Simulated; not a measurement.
## PN (built on the sites of a database entry of SbAs), mode at q = (0, -0.5, -0.5) of 469.3i cm⁻¹, pattern of space group no. 63: energy from the parent against largest atomic shift, fitted and tested on a withheld row

System: PN (built on the sites of a database entry of SbAs), mode at q = (0, -0.5, -0.5) of 469.3i cm⁻¹, pattern of space group no. 63, 2 P and 2 N in the cell. Cell as run: a = 3.046, b = 3.046, c = 4.308 Å, angles 90.0, 90.0, 90.0°, 4 atoms. From the study “What PN (built on the sites of a database entry of SbAs) distorts into”.

Method: DFT PBEsol, scalar-relativistic, plane waves, PAW. Settings shared by all rows: cutoff 420 eV, Gaussian occupations, smearing width 0.02 eV. Each path keeps the symmetry of its pattern, so a lower phase may lie along a pattern not tried. The starting cell was built on a prototype and not taken from a measurement, so the phase need not exist.

Computed values, one withheld:

```
largest atomic shift (Å)  energy from the parent (meV/atom)
                       0                                0.0
                    0.04                               -7.0
                    0.08                              -27.6
                    0.14                                  ?
                    0.22                             -163.9
                    0.32                             -201.4
                    0.45                              159.7
```

**Question.** Fit the rows given and predict the energy from the parent at largest atomic shift = 0.14 Å.

**Law.** Measured from the parent, where it is zero, the energy is expanded in even powers of the amplitude, as for a mode whose two signs are alike. In symbols, E = c2 u² + c4 u⁴ + c6 u⁶, with energy from the parent in meV/atom.

**Fit.** Least squares on 5 rows gives c2 = -4603.11, c4 = 24827.1 and c6 = 8884.05.

```
largest atomic shift (Å)  computed      fit  computed − fit
                    0.04      -7.0    -7.30            0.30
                    0.08     -27.6   -28.44            0.84
                    0.22    -163.9  -163.62           -0.28
                    0.32    -201.4  -201.49            0.09
                    0.45     159.7   159.71           -0.01
```

The quadratic term is negative, so the parent is unstable along this mode; the fit's minimum lies at u = 0.297 Å, 207 meV/atom down.

**Prediction.** At largest atomic shift = 0.14 Å the law predicts -80.62 meV/atom. The computed value is -79.8 meV/atom, 0.82 above the prediction (1.0 % of it). The row lies between fitted rows, so this is an interpolation. The miss is 1.9 times the rms residual of the fit, 0.42.

Wall times in the study that this comes from, which may hold more runs than are used here (PBEsol, PN, cutoff 420 eV), all on 4 threads of Arm Neoverse V1, shared host:

| run | atoms | k-mesh | q-mesh | runs | wall time |
| --- | --- | --- | --- | --- | --- |
| SCF | 2 | 9×9×9 to 12×12×12 | – | 28 | 0.51 to 13 s each |
| cell relaxation | 2 | 10×10×6 to 14×14×14 | – | 10 | 1.9 s to 3.7 min each |
| DFPT phonons | 2 | 12×12×12 to 14×14×14 | various | 3 | 8.8 s to 3.6 min each |
| DFPT phonons and Raman tensors | 2 | 10×10×6 to 12×12×12 | – | 2 | 1.9 to 2 min each |
| SCF | 4 | 10×10×8 | – | 15 | 2 to 4.4 s each |
| cell relaxation | 4 | 10×10×8 to 12×12×12 | – | 2 | 30 to 63 s each |
| DFPT phonons | 4 | 12×12×12 | – | 1 | 30 s |

[Logs are printed without paths, hosts, clocks, repeated set-up lines and the standing remarks that a program may print on its own settings, such as how far it seeks lower states.]

[Hosts, paths, dates, database ids (printed as entryN), source tags and the programs' standing remarks are cut or masked in the printed files.]
